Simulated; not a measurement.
# Fluorite-type ZrO2, displaced supercell (96 atoms): atom by atom

Fluorite-type ZrO2 (a = 5.07 Å), 2 x 2 x 2 conventional cells; every coordinate displaced by a Gaussian of 0.09 Å.

Calculated values (Kohn-Sham DFT, PBE, PAW (set soft_2), plane waves; cutoff 420 eV, Γ point, fermi-dirac smearing of 0.025 eV) for the geometry as built.

Cell vectors (Å):

```
10.140 0.000 0.000
0.000 10.140 0.000
0.000 0.000 10.140
```

Positions (Å):

```
1 Zr 0.006 0.141 10.098
2 O 1.190 1.169 1.223
3 O 3.836 3.747 3.721
4 Zr 0.272 2.460 2.498
5 O 1.399 3.792 3.702
6 O 3.855 1.251 1.361
7 Zr 2.572 10.051 2.644
8 O 3.852 1.405 3.738
9 O 1.237 3.858 1.205
10 Zr 2.472 2.512 10.055
11 O 3.867 3.744 1.368
12 O 1.159 1.195 3.769
13 Zr 0.100 0.070 5.148
14 O 1.204 1.286 6.419
15 O 3.693 3.633 8.838
16 Zr 10.044 2.444 7.515
17 O 1.327 3.835 8.777
18 O 3.841 1.219 6.165
19 Zr 2.589 10.013 7.566
20 O 3.554 1.281 8.751
21 O 1.343 3.796 6.266
22 Zr 2.594 2.666 4.915
23 O 3.727 3.926 6.313
24 O 1.106 1.174 8.797
25 Zr 0.038 5.052 0.082
26 O 1.252 5.992 1.224
27 O 3.697 8.871 3.768
28 Zr 0.031 7.573 2.464
29 O 1.129 8.975 3.869
30 O 3.971 6.337 1.184
31 Zr 2.579 5.108 2.466
32 O 3.874 6.243 3.677
33 O 1.289 8.770 1.395
34 Zr 2.467 7.675 0.131
35 O 3.634 8.906 1.261
36 O 1.253 6.306 3.826
37 Zr 10.128 5.087 5.110
38 O 1.285 6.212 6.218
39 O 3.600 8.977 8.973
40 Zr 0.057 7.699 7.552
41 O 1.160 8.929 8.786
42 O 3.618 6.419 6.177
43 Zr 2.503 5.038 7.611
44 O 3.725 6.307 8.904
45 O 1.271 8.989 6.337
46 Zr 2.524 7.517 5.096
47 O 3.857 8.756 6.538
48 O 1.254 6.351 8.955
49 Zr 5.274 0.101 0.136
50 O 6.329 1.291 1.173
51 O 8.789 3.826 3.879
52 Zr 4.930 2.460 2.496
53 O 6.353 3.707 3.696
54 O 8.920 1.359 1.252
55 Zr 7.575 0.055 2.460
56 O 8.825 1.193 3.763
57 O 6.308 3.816 1.414
58 Zr 7.712 2.536 0.051
59 O 8.945 3.706 1.254
60 O 6.301 1.310 3.902
61 Zr 5.181 0.080 5.026
62 O 6.256 1.284 6.347
63 O 8.822 3.892 8.960
64 Zr 5.048 2.523 7.398
65 O 6.364 3.796 8.838
66 O 8.817 1.120 6.382
67 Zr 7.517 10.126 7.764
68 O 9.140 1.342 8.858
69 O 6.444 3.799 6.326
70 Zr 7.951 2.611 5.070
71 O 8.910 3.733 6.257
72 O 6.505 1.249 8.996
73 Zr 5.023 5.043 10.010
74 O 6.355 6.192 1.352
75 O 8.809 8.967 3.664
76 Zr 5.062 7.465 2.541
77 O 6.150 8.668 3.783
78 O 8.898 6.441 1.269
79 Zr 7.633 5.126 2.616
80 O 8.934 6.101 3.748
81 O 6.253 8.787 1.194
82 Zr 7.622 7.554 9.991
83 O 8.991 8.850 1.200
84 O 6.321 6.322 3.737
85 Zr 5.142 4.928 5.111
86 O 6.304 6.327 6.223
87 O 8.755 8.783 8.760
88 Zr 4.925 7.496 7.757
89 O 6.321 8.921 8.869
90 O 9.118 6.288 6.143
91 Zr 7.614 4.915 7.633
92 O 8.735 6.334 9.050
93 O 6.451 8.751 6.162
94 Zr 7.615 7.525 4.963
95 O 8.929 8.812 6.310
96 O 6.321 6.414 8.899
```

Predict the forces and charges.

Columns: atom, q, fx, fy, fz (forces in eV/Å, q the Löwdin charge in e).

```
1 1.43 -0.415 -2.803 0.610
2 -0.64 2.045 0.768 0.371
3 -0.63 -0.128 1.190 1.866
4 1.44 -3.475 1.267 -0.644
5 -0.66 -0.934 -0.416 -0.471
6 -0.68 -1.429 -1.195 -2.384
7 1.43 -0.155 -0.347 -0.523
8 -0.65 -2.403 -2.893 1.530
9 -0.66 1.453 -3.937 0.358
10 1.47 0.243 -0.587 -0.831
11 -0.67 -2.156 1.279 -2.622
12 -0.65 2.199 1.691 0.552
13 1.44 -2.211 -1.614 -0.512
14 -0.67 0.488 0.566 -1.413
15 -0.68 2.165 2.154 0.192
16 1.42 3.085 0.445 0.284
17 -0.68 -1.526 -0.873 0.805
18 -0.69 -0.996 0.819 0.782
19 1.43 -0.171 1.614 0.705
20 -0.70 2.370 0.429 0.331
21 -0.71 -0.754 -0.536 -0.122
22 1.44 -0.496 -0.967 1.525
23 -0.64 2.373 -1.374 -0.109
24 -0.66 3.421 1.673 0.735
25 1.44 -2.680 -0.332 -2.151
26 -0.61 2.015 5.483 2.058
27 -0.68 0.080 -0.192 1.332
28 1.46 -1.940 0.769 1.224
29 -0.70 0.950 -1.420 -0.467
30 -0.67 -2.799 -0.081 -0.879
31 1.45 1.127 -0.705 0.772
32 -0.67 -1.183 0.174 0.946
33 -0.63 -0.043 -0.540 -0.781
34 1.45 0.555 0.215 -1.478
35 -0.67 1.664 -0.063 0.475
36 -0.70 1.065 0.858 -1.148
37 1.39 2.026 -1.132 -1.962
38 -0.66 0.619 1.806 2.445
39 -0.67 1.671 -2.229 0.565
40 1.47 -0.948 -0.270 -0.205
41 -0.67 0.050 -1.002 1.298
42 -0.64 3.245 -2.184 2.549
43 1.46 -1.952 0.336 -0.209
44 -0.65 0.635 -0.463 -1.214
45 -0.64 0.815 -2.361 -0.332
46 1.45 -0.954 1.437 -1.770
47 -0.68 -0.046 0.973 -1.294
48 -0.74 -0.417 0.423 -1.294
49 1.42 -3.750 -2.774 -1.659
50 -0.60 1.477 0.625 2.420
51 -0.63 2.614 -0.707 -1.183
52 1.39 4.059 2.684 0.132
53 -0.69 -0.160 1.318 2.924
54 -0.66 -1.268 -1.670 0.058
55 1.49 1.794 -1.401 1.832
56 -0.68 0.594 1.495 0.280
57 -0.73 0.863 -1.198 -3.189
58 1.44 -0.507 2.487 1.354
59 -0.70 0.092 1.336 0.816
60 -0.68 0.735 -1.719 -1.423
61 1.45 0.619 -1.832 0.012
62 -0.66 0.682 -0.311 1.571
63 -0.67 0.203 -1.052 -2.066
64 1.47 -0.919 -0.998 1.246
65 -0.69 -0.990 0.069 -0.520
66 -0.67 -0.171 1.759 0.027
67 1.45 0.985 -1.366 -3.261
68 -0.61 -5.480 -0.340 0.753
69 -0.65 -0.951 -0.495 0.043
70 1.37 -5.672 -3.868 -3.196
71 -0.61 1.273 1.552 3.612
72 -0.67 -0.902 0.479 -1.413
73 1.48 1.591 -1.111 3.108
74 -0.69 0.100 1.238 -1.629
75 -0.70 -0.879 -2.228 0.405
76 1.44 1.003 0.701 -0.563
77 -0.68 1.222 2.180 -0.410
78 -0.67 0.225 -0.922 0.423
79 1.44 -2.001 -1.955 -2.387
80 -0.66 0.220 3.028 0.050
81 -0.69 0.342 1.296 0.465
82 1.43 0.009 1.107 3.365
83 -0.73 -1.303 1.257 -0.649
84 -0.64 1.040 -1.068 1.215
85 1.46 1.014 1.419 -2.724
86 -0.72 -0.108 -1.198 1.507
87 -0.65 0.576 1.280 0.257
88 1.47 0.657 2.018 -2.014
89 -0.66 -1.917 -0.419 -0.502
90 -0.65 -3.638 1.316 3.074
91 1.47 0.104 1.957 0.825
92 -0.66 1.898 -1.722 -3.390
93 -0.70 -0.392 2.015 1.675
94 1.48 -0.173 1.998 0.527
95 -0.70 0.476 -0.522 -0.312
96 -0.66 -1.433 -1.590 -0.983
```

Only the Γ point is sampled, in a cell whose shortest periodic width is 10 Å. The Löwdin charges lack the electrons that the projection spills, 0.035 e an atom on average.

The r.m.s. force component is 1.63 eV/Å; the longest force, 7.57 eV/Å, acts on Zr70.

Measured cost: 27 s on 4 threads of Arm Neoverse V2, shared host (SCF and DOS, PBE, ZrO2, 96 atoms, k-mesh 1×1×1, cutoff 420 eV).

[Logs are printed without paths, hosts, clocks, repeated set-up lines and the standing remarks that a program may print on its own settings, such as how far it seeks lower states.]

[Hosts, paths, dates, database ids (printed as entryN), source tags and the programs' standing remarks are cut or masked in the printed files.]
